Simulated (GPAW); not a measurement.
# Work function of Cr2CCl2 MXene monolayer at several levels

How far do functional and basis move the work function of Cr2CCl2 MXene monolayer?

Method: GPAW, PAW setups; layer in a repeated cell with vacuum, relaxation of atoms and in-plane cell, in the first sound run; inputs show where later runs differ, in GPAW 26.7.0.

Report form: the programs' logs are mostly left out.

### Step 1. Starting point

The cell holds 5 atoms: 2 Cl, 2 Cr and 1 C. Its edges and angles: a = 2.836 Å, b = 2.836 Å, c = 21.385 Å, α = 90.0°, β = 90.0°, γ = 120.0°. Vacuum lies along c.

### Step 2. Relaxing the atoms

Forces are removed first; all later runs use this geometry.

The input, run.py:

```python
import json
import numpy as np
from ase import Atoms
from ase.filters import FrechetCellFilter
from ase.optimize import BFGS
from gpaw import GPAW, PW

slab = Atoms(
    ['Cl', 'Cr', 'C', 'Cr', 'Cl'],
    positions=[
        [-0.00000, 1.63735, 8.00000],
        [1.41799, 0.81868, 9.57370],
        [0.00000, 0.00000, 10.69270],
        [-0.00000, 1.63735, 11.81170],
        [1.41799, 0.81868, 13.38539]],
    cell=[[2.83598, 0.0, 0.0], [-1.41799, 2.45603, 0.0], [0.0, 0.0, 21.3854]],
    pbc=[True, True, True],
    magmoms=[0.0, 2.0, 0.0, 2.0, 0.0])

slab.calc = GPAW(mode=PW(600), xc='PBE', kpts={'size': (12, 12, 1), 'gamma': True},
                 occupations={'name': 'fermi-dirac', 'width': 0.05}, nbands='160%',
                 convergence={'density': 1e-05}, maxiter=200,
                 symmetry={'tolerance': 1e-3}, txt='slab.txt')
result = {}
# The in-plane cell is free; stress needs a cell that repeats along all three vectors
path = []
opt = BFGS(FrechetCellFilter(slab, mask=[1, 1, 0, 0, 0, 1]), maxstep=0.2)
opt.attach(lambda: path.append((slab.get_potential_energy(), slab.positions.tolist(), slab.get_forces().tolist())))
result['relaxed'] = bool(opt.run(fmax=0.02, steps=45))
result['path'] = path
result['cell'] = slab.cell.tolist()
print('in-plane lattice', slab.cell.cellpar().round(4)[[0, 1, 5]])
energy = slab.get_potential_energy()
fermi = slab.calc.get_fermi_level()
v = slab.calc.get_electrostatic_potential().mean((0, 1)) - fermi
n = slab.calc.get_pseudo_density().mean((0, 1))
L = slab.cell[2, 2]
z = np.arange(len(v)) * L / len(v)
low, high = slab.positions[:, 2].min(), slab.positions[:, 2].max()
below, above = np.interp([low - 5.8, high + 5.8], z, v)
slopes = [np.interp(x, z, np.gradient(v, z)) for x in (low - 5.8, high + 5.8)]
eps = np.array([[slab.calc.get_eigenvalues(k, s) for k in range(len(slab.calc.get_ibz_k_points()))]
                for s in range(slab.calc.get_number_of_spins())]) - fermi
top, bottom = eps[eps < 0].max(), eps[eps > 0].min()
dipole = slab.get_dipole_moment()[2]
print(f'energy {energy:.4f} eV, Fermi level {fermi:.4f} eV, dipole {dipole:.5f} e A')
print(f'potential 5.8 A off the faces, from the Fermi level: lower {below:.4f} eV, upper {above:.4f} eV')
print(f'slope of the potential there: lower {slopes[0]:.5f}, upper {slopes[1]:.5f} eV/A')
print(f'nearest levels on the mesh: {top:.4f} and {bottom:.4f} eV')
print('magnetic moment', round(slab.get_magnetic_moment(), 3))
result.update(energy=energy, fermi=fermi, dipole=dipole, below=below, above=above, slopes=slopes, edges=[top, bottom],
              z=z.tolist(), v=v.tolist(), n=n.tolist(), positions=slab.positions.tolist(),
              forces=slab.get_forces(apply_constraint=False).tolist(), moments=slab.get_magnetic_moments().tolist())
json.dump(result, open('result.json', 'w'))
```

Command:

```bash
$ OMP_NUM_THREADS=1 OPENBLAS_NUM_THREADS=1 python run.py
```

The job ended after 50 min (1 thread of Arm Neoverse V2, shared host; peak memory 0.69 GiB).

This step gave:

- dipole along the normal: 1.93e-4 e·Å
- levels nearest the Fermi level on the mesh: -0.02512, 0.01072 eV from the Fermi level
- site moments: 0.002960, 1.621, -0.09347, 1.621, 0.002960 μB
- sum of the site moments: 3.154 μB

The electrostatic potential energy of an electron (without an applied field's), less the Fermi level, planar mean oscillates, so the rows of the table below give means over windows of 1.37 Å about each position, cut where the curve ends. Its maxima inside the range that stand out by 2 % of the span (Å: eV): 8.9: -2.97, 10.3: -10.3, 11.1: -10.3, 12.5: -2.97. Its minima: 8.1: -18.9, 9.8: -14.7, 10.7: -13.3, 11.6: -14.7, 13.3: -18.9.

The electrostatic potential energy of an electron (without an applied field's), less the Fermi level, planar mean by z; means over each step:

```
z (Å)  electrostatic potential energy of an electron (without an applied field's), less the Fermi level, planar mean (eV)
 0.69                                                                                                                5.20
 2.06                                                                                                                5.20
 3.43                                                                                                                5.20
 4.79                                                                                                                5.20
 6.17                                                                                                                5.05
 7.54                                                                                                               -4.89
 8.91                                                                                                               -7.68
10.28                                                                                                               -12.4
11.65                                                                                                               -10.8
13.02                                                                                                               -10.2
14.39                                                                                                                2.67
15.76                                                                                                                5.18
17.12                                                                                                                5.20
18.50                                                                                                                5.20
19.86                                                                                                                5.20
21.23                                                                                                                5.20
```

The pseudo valence density, planar mean oscillates, so the rows of the table below give means over windows of 1 Å about each position, cut where the curve ends. Its maxima inside the range that stand out by 2 % of the span (Å: e/Å³): 7.9: 0.529, 8.4: 0.570, 9.8: 0.610, 10.8: 0.621, 11.6: 0.610, 13.0: 0.570, 13.5: 0.529. Its minima: 8.0: 0.505, 9.1: 0.313, 10.1: 0.578, 11.3: 0.578, 12.3: 0.313, 13.3: 0.505.

Pseudo valence density, planar mean against z; means over each step:

```
z (Å)  pseudo valence density, planar mean (e/Å³)
    4                                      5.8e-6
    5                                      1.4e-4
    6                                     0.00389
    7                                       0.114
    8                                       0.502
    9                                       0.394
   10                                       0.581
   11                                       0.604
   12                                       0.435
   13                                       0.502
   14                                       0.278
   15                                      0.0152
   16                                      5.1e-4
   17                                      2.0e-5
```

Site moment by atom:

```
atom  site moment (μB)
 Cl1              0.00
 Cr2              1.62
  C3             -0.09
 Cr4              1.62
 Cl5              0.00
```

The relaxation lowered the energy of the cell by 2.07 eV (energies extrapolated to zero smearing; the optimiser's log prints free energies). The largest force left on a free atom is 0.0073 eV/Å.

### Step 3. The slab's potential

With the geometry fixed, the planar mean of the potential gives the vacuum level on each side.

This step: GPAW, PAW setups; slab in vacuum (GPAW 26.7.0).

The cell differs from the one that the last finished run ended in (c 21.385 → 21.166 Å).

Changes to run.py since step 2:

```diff
@@ -3,4 +3,2 @@
 from ase import Atoms
-from ase.filters import FrechetCellFilter
-from ase.optimize import BFGS
 from gpaw import GPAW, PW
@@ -10,24 +8,17 @@
     positions=[
-        [-0.00000, 1.63735, 8.00000],
-        [1.41799, 0.81868, 9.57370],
-        [0.00000, 0.00000, 10.69270],
-        [-0.00000, 1.63735, 11.81170],
-        [1.41799, 0.81868, 13.38539]],
-    cell=[[2.83598, 0.0, 0.0], [-1.41799, 2.45603, 0.0], [0.0, 0.0, 21.3854]],
-    pbc=[True, True, True],
+        [-0.00000, 1.83484, 8.00000],
+        [1.58902, 0.91743, 9.65187],
+        [-0.00000, -0.00000, 10.58319],
+        [-0.00000, 1.83484, 11.51451],
+        [1.58902, 0.91743, 13.16637]],
+    cell=[[3.17805, -0.0, 0.0], [-1.58902, 2.75227, 0.0], [0.0, 0.0, 21.1664]],
+    pbc=[True, True, False],
     magmoms=[0.0, 2.0, 0.0, 2.0, 0.0])
 
-slab.calc = GPAW(mode=PW(600), xc='PBE', kpts={'size': (12, 12, 1), 'gamma': True},
+slab.calc = GPAW(mode=PW(500), xc='PBE', kpts={'size': (12, 12, 1), 'gamma': True},
                  occupations={'name': 'fermi-dirac', 'width': 0.05}, nbands='160%',
                  convergence={'density': 1e-05}, maxiter=200,
+                 poissonsolver={'dipolelayer': 'xy'},
                  symmetry={'tolerance': 1e-3}, txt='slab.txt')
 result = {}
-# The in-plane cell is free; stress needs a cell that repeats along all three vectors
-path = []
-opt = BFGS(FrechetCellFilter(slab, mask=[1, 1, 0, 0, 0, 1]), maxstep=0.2)
-opt.attach(lambda: path.append((slab.get_potential_energy(), slab.positions.tolist(), slab.get_forces().tolist())))
-result['relaxed'] = bool(opt.run(fmax=0.02, steps=45))
-result['path'] = path
-result['cell'] = slab.cell.tolist()
-print('in-plane lattice', slab.cell.cellpar().round(4)[[0, 1, 5]])
 energy = slab.get_potential_energy()
```

The job ended after 2.2 min (1 thread; peak memory 0.33 GiB).

Numbers from this step:

```
dipole along the normal                    : -4.40e-5 e·Å
levels nearest the Fermi level on the mesh : -0.02484, 0.01016 eV from the Fermi level
upper work function                        : 5.208 eV
lower work function                        : 5.200 eV
site moments                               : 0.002908, 1.620, -0.09344, 1.620, 0.002908 μB
sum of the site moments                    : 3.153 μB
```

The electrostatic potential energy of an electron (without an applied field's), less the Fermi level, planar mean oscillates, so the rows of the table below give means over windows of 1.42 Å about each position, cut where the curve ends. Its maxima inside the range that stand out by 2 % of the span (Å: eV): 8.8: -2.97, 10.2: -10.2, 11.0: -10.2, 12.4: -2.97. Its minima: 8.0: -18.8, 9.6: -14.7, 10.6: -13.3, 11.5: -14.7, 13.1: -18.8.

Electrostatic potential energy of an electron (without an applied field's), less the Fermi level, planar mean against z; means over each step:

```
z (Å)  electrostatic potential energy of an electron (without an applied field's), less the Fermi level, planar mean (eV)
 0.71                                                                                                                5.20
 2.13                                                                                                                5.20
 3.55                                                                                                                5.20
 4.97                                                                                                                5.20
 6.39                                                                                                                4.71
 7.81                                                                                                               -8.96
 9.23                                                                                                               -8.64
10.65                                                                                                               -11.6
12.07                                                                                                               -8.07
13.49                                                                                                               -7.97
14.91                                                                                                                4.89
16.33                                                                                                                5.20
17.75                                                                                                                5.21
19.17                                                                                                                5.21
20.59                                                                                                                5.21
```

Table of pseudo valence density, planar mean by z:

```
z (Å)  pseudo valence density, planar mean (e/Å³)
  4.5                                      2.6e-5
  5.0                                      1.3e-4
  5.5                                      6.7e-4
  6.0                                     0.00362
  6.5                                      0.0206
  7.0                                       0.110
  7.5                                       0.422
  8.0                                       0.515
  8.5                                       0.499
  9.0                                       0.319
  9.5                                       0.533
 10.0                                       0.579
 10.5                                       0.620
 11.0                                       0.592
 11.5                                       0.609
 12.0                                       0.346
 12.5                                       0.407
 13.0                                       0.543
 13.5                                       0.502
 14.0                                       0.188
 14.5                                      0.0366
 15.0                                     0.00647
 15.5                                     0.00114
 16.0                                      2.3e-4
 16.5                                      4.5e-5
```

The potential is flat to 8.5e-5 eV/Å where it is read, so the vacuum is wide enough.

### Step 4. Self-consistent run: xc = "RPBE"

The same geometry under RPBE, to see how far the functional moves the levels against the vacuum.

Changes to run.py since step 3:

```diff
@@ -17,3 +17,3 @@
 
-slab.calc = GPAW(mode=PW(500), xc='PBE', kpts={'size': (12, 12, 1), 'gamma': True},
+slab.calc = GPAW(mode=PW(500), xc='RPBE', kpts={'size': (12, 12, 1), 'gamma': True},
                  occupations={'name': 'fermi-dirac', 'width': 0.05}, nbands='160%',
```

Elapsed: 2.2 min, on 1 thread; peak memory 0.32 GiB.

Numbers from this step:

```yaml
dipole_along_the_normal: -4.46e-5 e·Å
levels_nearest_the_fermi_level_on_the_mesh: -0.03786, 0.009450 eV from the Fermi level
upper_work_function: 5.127 eV
lower_work_function: 5.120 eV
site_moments: 0.002343, 1.678, -0.1014, 1.678, 0.002343 μB
sum_of_the_site_moments: 3.258 μB
```

The electrostatic potential energy of an electron (without an applied field's), less the Fermi level, planar mean oscillates, so the rows of the table below give means over windows of 1.42 Å about each position, cut where the curve ends. Its maxima inside the range that stand out by 2 % of the span (Å: eV): 8.8: -3.07, 10.2: -10.3, 11.0: -10.3, 12.4: -3.06. Its minima: 8.0: -18.9, 9.6: -14.7, 10.6: -13.5, 11.5: -14.7, 13.1: -18.9.

Table of electrostatic potential energy of an electron (without an applied field's), less the Fermi level, planar mean by z; means over each step:

```
z (Å)  electrostatic potential energy of an electron (without an applied field's), less the Fermi level, planar mean (eV)
 0.71                                                                                                                5.12
 2.13                                                                                                                5.12
 3.55                                                                                                                5.12
 4.97                                                                                                                5.11
 6.39                                                                                                                4.63
 7.81                                                                                                               -9.03
 9.23                                                                                                               -8.73
10.65                                                                                                               -11.7
12.07                                                                                                               -8.16
13.49                                                                                                               -8.04
14.91                                                                                                                4.81
16.33                                                                                                                5.12
17.75                                                                                                                5.13
19.17                                                                                                                5.13
20.59                                                                                                                5.13
```

The pseudo valence density, planar mean oscillates, so the rows of the table below give means over windows of 1 Å about each position, cut where the curve ends. Its maxima inside the range that stand out by 2 % of the span (Å: e/Å³): 7.7: 0.529, 8.3: 0.568, 9.6: 0.611, 10.6: 0.619, 11.5: 0.611, 12.9: 0.568, 13.4: 0.529. Its minima: 7.9: 0.505, 9.1: 0.314, 10.0: 0.576, 11.2: 0.576, 12.1: 0.314, 13.2: 0.505.

The pseudo valence density, planar mean by z; means over each step:

z (Å), pseudo valence density, planar mean (e/Å³) and a bar:
```
        4      0.000 
        5      0.000 
        6      0.006 
        7      0.155 ########
        8      0.517 ##########################
        9      0.391 ###################
       10      0.595 ##############################
       11      0.603 ##############################
       12      0.411 ####################
       13      0.514 ##########################
       14      0.227 ###########
       15      0.011 #
       16      0.000 
       17      0.000
```

Site moment by atom:

```
atom  site moment (μB)
 Cl1              0.00
 Cr2              1.68
  C3             -0.10
 Cr4              1.68
 Cl5              0.00
```

Force by atom:

```
atom  x (eV/Å)  y (eV/Å)  z (eV/Å)   size
 Cl1     0.000     0.000    -0.238  0.238
 Cr2     0.000     0.000    -0.201  0.201
  C3     0.000     0.000     0.000  0.000
 Cr4     0.000     0.000     0.201  0.201
 Cl5     0.000     0.000     0.238  0.238
```

The upper face's work function is 5.127 eV, against 5.208 eV in the first plane-wave PBE run at this geometry.

### Step 5. Self-consistent run: xc = "LDA"

The same geometry under LDA, to see how far the functional moves the levels against the vacuum.

Changes to run.py since step 4:

```diff
@@ -17,3 +17,3 @@
 
-slab.calc = GPAW(mode=PW(500), xc='RPBE', kpts={'size': (12, 12, 1), 'gamma': True},
+slab.calc = GPAW(mode=PW(500), xc='LDA', kpts={'size': (12, 12, 1), 'gamma': True},
                  occupations={'name': 'fermi-dirac', 'width': 0.05}, nbands='160%',
```

It took 2.4 min on 1 thread; peak memory 0.31 GiB.

Numbers from this step:

```yaml
dipole_along_the_normal: -4.07e-5 e·Å
levels_nearest_the_fermi_level_on_the_mesh: -0.007280, 0.008754 eV from the Fermi level
upper_work_function: 5.417 eV
lower_work_function: 5.409 eV
site_moments: 0.004290, 1.370, -0.06828, 1.370, 0.004290 μB
sum_of_the_site_moments: 2.681 μB
```

The upper face's work function is 5.417 eV, against 5.208 eV in the first plane-wave PBE run at this geometry.

### Step 6. Self-consistent run: xc = "revPBE"

The same geometry under revPBE, to see how far the functional moves the levels against the vacuum.

Changes to run.py since step 5:

```diff
@@ -17,3 +17,3 @@
 
-slab.calc = GPAW(mode=PW(500), xc='LDA', kpts={'size': (12, 12, 1), 'gamma': True},
+slab.calc = GPAW(mode=PW(500), xc='revPBE', kpts={'size': (12, 12, 1), 'gamma': True},
                  occupations={'name': 'fermi-dirac', 'width': 0.05}, nbands='160%',
```

Elapsed: 2.2 min, on 1 thread; peak memory 0.32 GiB.

Numbers from this step:

```
dipole along the normal                    : -4.44e-5 e·Å
levels nearest the Fermi level on the mesh : -0.006738, 0.03215 eV from the Fermi level
upper work function                        : 5.119 eV
lower work function                        : 5.111 eV
site moments                               : 0.002434, 1.663, -0.09957, 1.663, 0.002434 μB
sum of the site moments                    : 3.231 μB
```

The upper face's work function is 5.119 eV, against 5.208 eV in the first plane-wave PBE run at this geometry.

(Part 1 of 2 ends here.)

[Logs are printed without paths, hosts, clocks, repeated set-up lines and the standing remarks that a program may print on its own settings, such as how far it seeks lower states.]

[Hosts, paths, dates, database ids (printed as entryN), source tags and the programs' standing remarks are cut or masked in the printed files.]
